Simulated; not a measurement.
# AgB (built on the sites of a database entry of InAg): cost and accuracy of phonon frequencies, part 2 of 3

Aim: how much do the phonons of AgB (built on the sites of a database entry of InAg) hang on the functional and the potentials, and what does each cost?

DFT PBEsol, scalar-relativistic, plane waves, PAW (the session's first sound run).

So far, highest frequency on the path or at a solved wavevector (cm⁻¹): step 5 (phonons at this level, cutoff 420 eV, level PBEsol, PAW) 274.

The structure was built from a prototype and need not be the compound's stable phase.

## Step 7: Phonons at this level, cutoff 420 eV, level LDA, PAW

Level of this step: DFT LDA, scalar-relativistic, plane waves, PAW.

Phonons at this level's own cell.

File input.yaml:

```yaml
crystal:
  lattice:
    - [2.8312405746, 0.0, 0.0]
    - [0.0, 2.8312405746, 0.0]
    - [0.0, 0.0, 2.8312405746]
  atoms:
    - { symbol: B, position: [0.5, 0.5, 0.5] }
    - { symbol: Ag, position: [0.0, 0.0, 0.0] }
kpoints:
  mp_grid: { grid: [16, 16, 16] }
hamiltonian:
  xc: lda
scf:
  occupations: { method: methfessel_paxton, width: 0.2 }
output:
  eigenvalues: true
phonons:
  method: dfpt
  qmesh: [2, 2, 2]
  temperatures: { t_max: 1000, t_step: 50 }
  qpath:
    path:
      - [[0.0, 0.0, 0.0], [0.0, 0.5, 0.0], [0.5, 0.5, 0.0], [0.0, 0.0, 0.0], [0.5, 0.5, 0.5], [0.0, 0.5, 0.0]]
      - [[0.5, 0.5, 0.5], [0.5, 0.5, 0.0]]
    npoints: 10
```

Run with:

```bash
dft run input.yaml --threads 4 --pin off --max-ram 14336MiB --backend cpu --events-out ev --progress --plain --runs-dir out
```

Numbers of over 12 decimals in the logs are rounded to 6 here.

The program printed:

```text
[...]
Crystal: 2 atoms, lattice volume = 22.695 Å³
Basis set: ecut = 420 eV, 461 PW (Γ), exchange–correlation on 40×40×40 points (8 copies of the dense FFT grid, shifted against one another)
Bands: 15, of which v1, the nominal top of the filled ones, is band 11 counted from 1 (10 counted from 0)
Symmetry: 48 space group operations
k-points: 165 of 4096
[...]
k-point 164: bands = [... 7 lower, 13.2971, 13.2971, 14.7474, 19.9018, 19.9018, 19.9018, 21.4382, 21.4382]
[...]
ASR residual: 1.850e-5 → 0.000e0 eV/Å²; symmetrization residual: 1.142e-6 eV/Å²
  ASR residual per site (eV/Å²): 1.85e-6 1.85e-5
  Γ frequencies (cm⁻¹): 0.00 0.00 0.00 189.13 189.13 189.13
--- Phonons (arbitrary-q DFPT): 4 irreducible q on the 2×2×2 mesh ---
[...]
interpolated dispersion: 62 rows × 6 modes
[...]
[key lines of the parts left out:]
SCF converged after 7 iterations
Free energy (F): -7605.233646 eV
Fermi energy:    17.315802 eV
```

It took 49 s on 4 threads of Arm Neoverse V1, shared host; peak memory 0.9 GiB; 3.1 min of CPU time.

Patterns of degenerate modes are one choice out of their space. Modes at Γ, with each element's share of the kinetic energy:

```csv
mode,frequency (cm⁻¹),symmetry,B %,Ag %
1,0.0,acoustic,9,91
2,0.0,acoustic,9,91
3,0.0,acoustic,9,91
4,189.1,T1u,91,9
5,189.1,T1u,91,9
6,189.1,T1u,91,9
```

The highest optical mode at the zone centre (no LO-TO term) is 189.1 cm⁻¹, +1.6 cm⁻¹ against the base run, at a volume -3.1 % from the base. Acoustic zeros apart, the lowest mode solved is imaginary, 159.5i cm⁻¹, so the energy falls along it.

## Step 8: Relaxation at the next level, cutoff 420 eV, level PBE, PAW

PBE is the common GGA; it tends to give cells a little large. The cell is relaxed at this level first, starting from the base cell; the level goes from PBEsol, PAW to PBE, PAW.

This step: DFT PBE, scalar-relativistic, plane waves, PAW.

input.yaml, the sections that differ from step 7:

```yaml
crystal:
  lattice:
    - [2.8609203519, 0.0, 0.0]
    - [0.0, 2.8609203519, 0.0]
    - [0.0, 0.0, 2.8609203519]
  atoms:
    - { symbol: B, position: [0.5, 0.5, 0.5] }
    - { symbol: Ag, position: [0.0, 0.0, 0.0] }
hamiltonian:
  xc: pbe
output:
  forces: true
  stress: true
  eigenvalues: true
relax:
  adjacent_minimum: "off"
  f_tol: 0.001
  max_steps: 60
  cell: { stress_tol: 0.01 }
# kpoints, scf: as in step 7
# phonons: removed
```

The program printed:

```text
[...]
Crystal: 2 atoms, lattice volume = 23.416 Å³
Basis set: ecut = 420 eV, 461 PW (Γ), exchange–correlation on 40×40×40 points (8 copies of the dense FFT grid, shifted against one another)
Bands: 15, of which v1, the nominal top of the filled ones, is band 11 counted from 1 (10 counted from 0)
Symmetry: 48 space group operations
[...]
k-points: 165 of 4096
[...]
k-point 164: bands = [... 7 lower, 11.9502, 11.9502, 13.0027, 18.1797, 18.1797, 18.1797, 20.0483, 20.0483]
--- Relaxed structure (5 steps of the walk, 5 accepted, 2 SCFs on fresh bases) ---
[...]
cell:  # Å, volume = 24.5917 Å³
    - [2.908012, 0, 0]
    - [0, 2.908012, 0.0]
    - [0, 0.0, 2.908012]
  atoms:
    - { symbol: B, position: [0.500000, 0.500000, 0.500000] }
    - { symbol: Ag, position: [0, 0, 0] }
[key lines of the parts left out:]
SCF converged after 5 iterations
Free energy (F): -7743.703013 eV
Fermi energy:    15.728184 eV
P = ⅓ Tr σ = -0.0000 GPa (-0.000 kbar)
```

Elapsed: 6.2 s, on 4 threads; peak memory 0.37 GiB; 22 s of CPU time.

Relaxation path:

```csv
step,energy less that of the first step (eV),largest force component (eV/Å),pressure (GPa),volume (Å³)
1,0.0000,0.0000,6.93,23.42
2,-0.0227,0.0000,-0.64,24.72
3,-0.0230,0.0000,-0.07,24.60
4,-0.0230,0.0000,0.00,24.59
5*,-0.0241,0.0000,0.02,24.59
6,-0.0241,0.0000,0.00,24.59
7*,-0.0241,0.0000,0.00,24.59
```

Relaxation steps marked * repeat the geometry before them on a plane-wave basis chosen anew for their cell, so energy and pressure can jump there.

The run keeps the 48 symmetry operations that it works with, so distortions that break them were not tested.

```csv
"conventional cell, symmetrised",before,after,change
a (Å),2.861,2.908,+1.6 %
b (Å),2.861,2.908,+1.6 %
c (Å),2.861,2.908,+1.6 %
volume (Å³/atom),11.71,12.30,+5.0 %
```

Final coordinates:

```xyz
2
Lattice="2.9080 0.0000 0.0000 0.0000 2.9080 0.0000 0.0000 0.0000 2.9080" Properties=species:S:1:pos:R:3 pbc="T T T"
B     1.4540    1.4540    1.4540
Ag    0.0000    0.0000    0.0000
```

The volume is 12.30 Å³/atom, +5.0 % against the base level.

The cell grew by 5.0 % in volume.

## Step 9: Phonons at this level, cutoff 420 eV, level PBE, PAW

Phonons at this level's own cell.

File input.yaml:

```yaml
crystal:
  lattice:
    - [2.9080122021, 0.0, 0.0]
    - [0.0, 2.9080122021, 0.0]
    - [0.0, 0.0, 2.9080122021]
  atoms:
    - { symbol: B, position: [0.5, 0.5, 0.5] }
    - { symbol: Ag, position: [0.0, 0.0, 0.0] }
kpoints:
  mp_grid: { grid: [16, 16, 16] }
hamiltonian:
  xc: pbe
scf:
  occupations: { method: methfessel_paxton, width: 0.2 }
output:
  eigenvalues: true
phonons:
  method: dfpt
  qmesh: [2, 2, 2]
  temperatures: { t_max: 1000, t_step: 50 }
  qpath:
    path:
      - [[0.0, 0.0, 0.0], [0.0, 0.5, 0.0], [0.5, 0.5, 0.0], [0.0, 0.0, 0.0], [0.5, 0.5, 0.5], [0.0, 0.5, 0.0]]
      - [[0.5, 0.5, 0.5], [0.5, 0.5, 0.0]]
    npoints: 10
```

The program printed:

```text
[...]
Crystal: 2 atoms, lattice volume = 24.592 Å³
Basis set: ecut = 420 eV, 461 PW (Γ), exchange–correlation on 40×40×40 points (8 copies of the dense FFT grid, shifted against one another)
Bands: 15, of which v1, the nominal top of the filled ones, is band 11 counted from 1 (10 counted from 0)
Symmetry: 48 space group operations
k-points: 165 of 4096
[...]
k-point 164: bands = [... 7 lower, 11.9502, 11.9502, 13.0027, 18.1797, 18.1797, 18.1797, 20.0483, 20.0483]
[...]
ASR residual: 7.839e-5 → 0.000e0 eV/Å²; symmetrization residual: 5.138e-7 eV/Å²
  ASR residual per site (eV/Å²): 2.63e-5 7.84e-5
  Γ frequencies (cm⁻¹): 0.00 0.00 0.00 157.53 157.53 157.53
--- Phonons (arbitrary-q DFPT): 4 irreducible q on the 2×2×2 mesh ---
[...]
interpolated dispersion: 62 rows × 6 modes
[...]
[key lines of the parts left out:]
SCF converged after 6 iterations
Free energy (F): -7743.703013 eV
Fermi energy:    15.728184 eV
```

Run time: 50 s. Hardware: 4 threads; peak memory 0.93 GiB.

Patterns of degenerate modes are one choice out of their space. Modes at Γ, with each element's share of the kinetic energy:

```csv
mode,frequency (cm⁻¹),symmetry,B %,Ag %
1,0.0,acoustic,9,91
2,0.0,acoustic,9,91
3,0.0,acoustic,9,91
4,157.5,T1u,91,9
5,157.5,T1u,91,9
6,157.5,T1u,91,9
```

The highest optical mode at the zone centre (no LO-TO term) is 157.5 cm⁻¹, -30.0 cm⁻¹ against the base run, at a volume +5.0 % from the base. Acoustic zeros apart, the lowest mode solved is imaginary, 165.3i cm⁻¹, so the energy falls along it.

## Step 10: Relaxation at the next level, cutoff 1170.09 eV, level LDA, NC

LDA is the simplest rung. It overbinds, so a smaller cell is to be expected. Norm-conserving potentials are used, which need a higher cutoff. The cell is relaxed at this level first, starting from the base cell; the level goes from PBEsol, PAW to LDA, NC, with a cutoff of 1170 eV. More than one thing changes, so a shift can't be laid on one alone.

This step: DFT LDA, scalar-relativistic, plane waves, norm-conserving pseudopotentials.

File input.yaml:

```yaml
crystal:
  lattice:
    - [2.8609203519, 0.0, 0.0]
    - [0.0, 2.8609203519, 0.0]
    - [0.0, 0.0, 2.8609203519]
  atoms:
    - { symbol: B, position: [0.5, 0.5, 0.5] }
    - { symbol: Ag, position: [0.0, 0.0, 0.0] }
kpoints:
  mp_grid: { grid: [16, 16, 16] }
hamiltonian:
  xc: lda
  pseudopotentials: { kind: nc }
scf:
  occupations: { method: methfessel_paxton, width: 0.2 }
output:
  forces: true
  stress: true
  eigenvalues: true
relax:
  adjacent_minimum: "off"
  f_tol: 0.001
  max_steps: 60
  cell: { stress_tol: 0.01 }
```

The program printed:

```text
[...]
Crystal: 2 atoms, lattice volume = 23.416 Å³
Basis set: ecut = 1170.089609 eV, 2103 PW (Γ)
Bands: 15, of which v1, the nominal top of the filled ones, is band 11 counted from 1 (10 counted from 0)
Symmetry: 48 space group operations
[...]
k-points: 165 of 4096
[...]
k-point 164: bands = [... 7 lower, 13.3161, 13.3161, 14.7757, 19.9125, 19.9125, 19.9125, 21.4600, 21.4600]
--- Relaxed structure (5 steps of the walk, 5 accepted, 2 SCFs on fresh bases) ---
[...]
cell:  # Å, volume = 22.7361 Å³
    - [2.832947, 0, 0]
    - [0, 2.832947, 0.0]
    - [0, 0.0, 2.832947]
  atoms:
    - { symbol: B, position: [0.5, 0.5, 0.5] }
    - { symbol: Ag, position: [0, 0, 0] }
[key lines of the parts left out:]
SCF converged after 6 iterations
Free energy (F): -4295.204334 eV
Fermi energy:    17.333378 eV
P = ⅓ Tr σ = -0.0000 GPa (-0.000 kbar)
```

The job ended after 21 s (4 threads; peak memory 0.46 GiB; 83 s of CPU time).

Relaxation path:

```csv
step,energy less that of the first step (eV),largest force component (eV/Å),pressure (GPa),volume (Å³)
1,0.0000,0.0000,-4.48,23.42
2,-0.0094,0.0000,1.02,22.60
3,-0.0099,0.0000,-0.06,22.75
4,-0.0099,0.0000,0.00,22.74
5*,-0.0098,0.0000,-0.02,22.74
6,-0.0098,0.0000,0.00,22.74
7*,-0.0098,0.0000,0.00,22.74
```

Relaxation steps marked * repeat the geometry before them on a plane-wave basis chosen anew for their cell, so energy and pressure can jump there.

The run keeps the 48 symmetry operations that it works with, so distortions that break them were not tested.

```csv
"conventional cell, symmetrised",before,after,change
a (Å),2.861,2.833,-1.0 %
b (Å),2.861,2.833,-1.0 %
c (Å),2.861,2.833,-1.0 %
volume (Å³/atom),11.71,11.37,-2.9 %
```

The relaxed structure:

```xyz
2
Lattice="2.8329 0.0000 0.0000 0.0000 2.8329 0.0000 0.0000 0.0000 2.8329" Properties=species:S:1:pos:R:3 pbc="T T T"
B     1.4165    1.4165    1.4165
Ag    0.0000    0.0000    0.0000
```

The volume is 11.37 Å³/atom, -2.9 % against the base level.

The cell shrank by 2.9 % in volume.

## Step 11: Phonons at this level, cutoff 1170.09 eV, level LDA, NC

Phonons at this level's own cell.

input.yaml, the sections that differ from step 10:

```yaml
crystal:
  lattice:
    - [2.8329465181, 0.0, 0.0]
    - [0.0, 2.8329465181, 0.0]
    - [0.0, 0.0, 2.8329465181]
  atoms:
    - { symbol: B, position: [0.5, 0.5, 0.5] }
    - { symbol: Ag, position: [0.0, 0.0, 0.0] }
output:
  eigenvalues: true
phonons:
  method: dfpt
  qmesh: [2, 2, 2]
  temperatures: { t_max: 1000, t_step: 50 }
  qpath:
    path:
      - [[0.0, 0.0, 0.0], [0.0, 0.5, 0.0], [0.5, 0.5, 0.0], [0.0, 0.0, 0.0], [0.5, 0.5, 0.5], [0.0, 0.5, 0.0]]
      - [[0.5, 0.5, 0.5], [0.5, 0.5, 0.0]]
    npoints: 10
# kpoints, hamiltonian, scf: as in step 10
# relax: removed
```

The program printed:

```text
[...]
Crystal: 2 atoms, lattice volume = 22.736 Å³
Basis set: ecut = 1170.089609 eV, 2103 PW (Γ), exchange–correlation on 64×64×64 points (8 copies of the dense FFT grid, shifted against one another)
Bands: 15, of which v1, the nominal top of the filled ones, is band 11 counted from 1 (10 counted from 0)
Symmetry: 48 space group operations
k-points: 165 of 4096
[...]
k-point 164: bands = [... 7 lower, 13.3161, 13.3161, 14.7757, 19.9125, 19.9125, 19.9125, 21.4600, 21.4600]
[...]
ASR residual: 2.852e-5 → 0.000e0 eV/Å²; symmetrization residual: 1.582e-6 eV/Å²
  ASR residual per site (eV/Å²): 2.85e-5 7.66e-7
  Γ frequencies (cm⁻¹): 0.00 0.00 0.00 188.39 188.39 188.39
--- Phonons (arbitrary-q DFPT): 4 irreducible q on the 2×2×2 mesh ---
[...]
interpolated dispersion: 62 rows × 6 modes
[...]
[key lines of the parts left out:]
SCF converged after 8 iterations
Free energy (F): -4295.204334 eV
Fermi energy:    17.333378 eV
```

The job ended after 2 min (4 threads; peak memory 2.2 GiB).

The highest optical mode at the zone centre (no LO-TO term) is 188.4 cm⁻¹, +0.8 cm⁻¹ against the base run, at a volume -2.9 % from the base. Acoustic zeros apart, the lowest mode solved is imaginary, 157.2i cm⁻¹, so the energy falls along it.

## Step 12: Relaxation at the next level, cutoff 420 eV, level revPBE, PAW

revPBE binds more weakly than PBE, so it marks the soft end of the GGA family. The cell is relaxed at this level first, starting from the base cell; the level goes from PBEsol, PAW to revPBE, PAW.

This step: DFT revPBE, scalar-relativistic, plane waves, PAW.

input.yaml, the sections that differ from step 11:

```yaml
crystal:
  lattice:
    - [2.8609203519, 0.0, 0.0]
    - [0.0, 2.8609203519, 0.0]
    - [0.0, 0.0, 2.8609203519]
  atoms:
    - { symbol: B, position: [0.5, 0.5, 0.5] }
    - { symbol: Ag, position: [0.0, 0.0, 0.0] }
hamiltonian:
  xc: revpbe
output:
  forces: true
  stress: true
  eigenvalues: true
relax:
  adjacent_minimum: "off"
  f_tol: 0.001
  max_steps: 60
  cell: { stress_tol: 0.01 }
# kpoints, scf: as in step 11
# phonons: removed
```

The program printed:

```text
[...]
Crystal: 2 atoms, lattice volume = 23.416 Å³
Basis set: ecut = 420 eV, 461 PW (Γ), exchange–correlation on 40×40×40 points (8 copies of the dense FFT grid, shifted against one another)
Bands: 15, of which v1, the nominal top of the filled ones, is band 11 counted from 1 (10 counted from 0)
Symmetry: 48 space group operations
[...]
k-points: 165 of 4096
[...]
k-point 164: bands = [... 7 lower, 11.5783, 11.5783, 12.5330, 17.7208, 17.7208, 17.7208, 19.6596, 19.6596]
--- Relaxed structure (5 steps of the walk, 5 accepted, 2 SCFs on fresh bases) ---
[...]
cell:  # Å, volume = 25.1685 Å³
    - [2.930572, 0, 0]
    - [0, 2.930572, 0.0]
    - [0, 0.0, 2.930572]
  atoms:
    - { symbol: B, position: [0.5, 0.5, 0.5] }
    - { symbol: Ag, position: [0, 0, 0] }
[key lines of the parts left out:]
SCF converged after 5 iterations
Free energy (F): -7750.188139 eV
Fermi energy:    15.298317 eV
P = ⅓ Tr σ = -0.0000 GPa (-0.000 kbar)
```

It took 6.2 s on 4 threads; peak memory 0.37 GiB; 22 s of CPU time.

Relaxation path:

```csv
step,energy less that of the first step (eV),largest force component (eV/Å),pressure (GPa),volume (Å³)
1,0.0000,0.0000,9.83,23.42
2,-0.0477,0.0000,-0.49,25.28
3,-0.0479,0.0000,-0.08,25.18
4,-0.0479,0.0000,0.00,25.17
5*,-0.0495,0.0000,0.01,25.17
6,-0.0495,0.0000,0.00,25.17
7*,-0.0495,0.0000,0.00,25.17
```

Relaxation steps marked * repeat the geometry before them on a plane-wave basis chosen anew for their cell, so energy and pressure can jump there.

The run keeps the 48 symmetry operations that it works with, so distortions that break them were not tested.

```csv
"conventional cell, symmetrised",before,after,change
a (Å),2.861,2.931,+2.4 %
b (Å),2.861,2.931,+2.4 %
c (Å),2.861,2.931,+2.4 %
volume (Å³/atom),11.71,12.58,+7.5 %
```

The relaxed structure:

```cif
data_structure
_symmetry_space_group_name_H-M 'P 1'
_symmetry_Int_Tables_number 1
_cell_length_a 2.9306
_cell_length_b 2.9306
_cell_length_c 2.9306
_cell_angle_alpha 90.000
_cell_angle_beta 90.000
_cell_angle_gamma 90.000
_cell_volume 25.17
loop_
_atom_site_label
_atom_site_type_symbol
_atom_site_fract_x
_atom_site_fract_y
_atom_site_fract_z
_atom_site_occupancy
B1 B 0.50000 0.50000 0.50000 1
Ag2 Ag 0.00000 0.00000 0.00000 1
```

The volume is 12.58 Å³/atom, +7.5 % against the base level.

The cell grew by 7.5 % in volume.

## Step 13: Phonons at this level, cutoff 420 eV, level revPBE, PAW

Phonons at this level's own cell.

File input.yaml:

```yaml
crystal:
  lattice:
    - [2.9305724853, 0.0, 0.0]
    - [0.0, 2.9305724853, 0.0]
    - [0.0, 0.0, 2.9305724853]
  atoms:
    - { symbol: B, position: [0.5, 0.5, 0.5] }
    - { symbol: Ag, position: [0.0, 0.0, 0.0] }
kpoints:
  mp_grid: { grid: [16, 16, 16] }
hamiltonian:
  xc: revpbe
scf:
  occupations: { method: methfessel_paxton, width: 0.2 }
output:
  eigenvalues: true
phonons:
  method: dfpt
  qmesh: [2, 2, 2]
  temperatures: { t_max: 1000, t_step: 50 }
  qpath:
    path:
      - [[0.0, 0.0, 0.0], [0.0, 0.5, 0.0], [0.5, 0.5, 0.0], [0.0, 0.0, 0.0], [0.5, 0.5, 0.5], [0.0, 0.5, 0.0]]
      - [[0.5, 0.5, 0.5], [0.5, 0.5, 0.0]]
    npoints: 10
```

The program printed:

```text
[...]
Crystal: 2 atoms, lattice volume = 25.169 Å³
Basis set: ecut = 420 eV, 461 PW (Γ), exchange–correlation on 40×40×40 points (8 copies of the dense FFT grid, shifted against one another)
Bands: 15, of which v1, the nominal top of the filled ones, is band 11 counted from 1 (10 counted from 0)
Symmetry: 48 space group operations
k-points: 165 of 4096
[...]
k-point 164: bands = [... 7 lower, 11.5783, 11.5783, 12.5330, 17.7208, 17.7208, 17.7208, 19.6596, 19.6596]
[...]
ASR residual: 2.024e-5 → 0.000e0 eV/Å²; symmetrization residual: 6.213e-7 eV/Å²
  ASR residual per site (eV/Å²): 2.02e-5 1.21e-5
  Γ frequencies (cm⁻¹): 0.00 0.00 0.00 149.02 149.02 149.02
--- Phonons (arbitrary-q DFPT): 4 irreducible q on the 2×2×2 mesh ---
[...]
interpolated dispersion: 62 rows × 6 modes
[...]
[key lines of the parts left out:]
SCF converged after 7 iterations
Free energy (F): -7750.188139 eV
Fermi energy:    15.298317 eV
```

It took 51 s on 4 threads; peak memory 0.94 GiB; 3.2 min of CPU time.

The highest optical mode at the zone centre (no LO-TO term) is 149.0 cm⁻¹, -38.5 cm⁻¹ against the base run, at a volume +7.5 % from the base. Acoustic zeros apart, the lowest mode solved is imaginary, 160.4i cm⁻¹, so the energy falls along it.

## Step 14: Relaxation at the next level, cutoff 250 eV, level PBEsol, PAW, 250 eV

This rung keeps the level and lowers the cutoff, to see what a cheap basis costs in accuracy. The cell is relaxed at this level first, starting from the base cell; the level goes from PBEsol, PAW to PBEsol, PAW, 250 eV, with a cutoff of 250 eV.

This step: DFT PBEsol, scalar-relativistic, plane waves, PAW.

File input.yaml:

```yaml
crystal:
  lattice:
    - [2.8609203519, 0.0, 0.0]
    - [0.0, 2.8609203519, 0.0]
    - [0.0, 0.0, 2.8609203519]
  atoms:
    - { symbol: B, position: [0.5, 0.5, 0.5] }
    - { symbol: Ag, position: [0.0, 0.0, 0.0] }
kpoints:
  mp_grid: { grid: [16, 16, 16] }
hamiltonian:
  xc: pbesol
scf:
  occupations: { method: methfessel_paxton, width: 0.2 }
output:
  forces: true
  stress: true
  eigenvalues: true
basis:
  ecutwfc: 250.0
relax:
  adjacent_minimum: "off"
  f_tol: 0.001
  max_steps: 60
  cell: { stress_tol: 0.01 }
```

The program printed:

```text
Warning: basis.ecutwfc = 250 eV is below the records' recommended 420 eV, and the density's cutoff is lower with it unless basis.ecutrho_ratio is high enough to keep the records' density cutoff: compare with a run at a higher cutoff
[...]
Crystal: 2 atoms, lattice volume = 23.416 Å³
[...]
k-point 164: bands = [... 7 lower, 12.1324, 12.1324, 13.3654, 18.6113, 18.6113, 18.6113, 20.3205, 20.3205]
--- Relaxed structure (18 steps of the walk, 17 accepted, 8 SCFs on fresh bases) ---
[...]
cell:  # Å, volume = 24.1709 Å³
    - [2.891329, 0, 0]
    - [0, 2.891329, 0]
    - [0, 0, 2.891329]
  atoms:
    - { symbol: B, position: [0.500000, 0.500000, 0.500000] }
    - { symbol: Ag, position: [0, 0, 0] }
[key lines of the parts left out:]
SCF converged after 6 iterations
Free energy (F): -7670.808584 eV
Fermi energy:    16.028472 eV
P = ⅓ Tr σ = -0.0095 GPa (-0.095 kbar)
```

Run time: 14 s. Hardware: 4 threads; peak memory 0.32 GiB; 49 s of CPU time.

The volume is 12.09 Å³/atom, +3.2 % against the base level.

[end of part 2 of 3]

[Logs are printed without paths, hosts, clocks, repeated set-up lines and the standing remarks that a program may print on its own settings, such as how far it seeks lower states.]

[Hosts, paths, dates, database ids (printed as entryN), source tags and the programs' standing remarks are cut or masked in the printed files.]
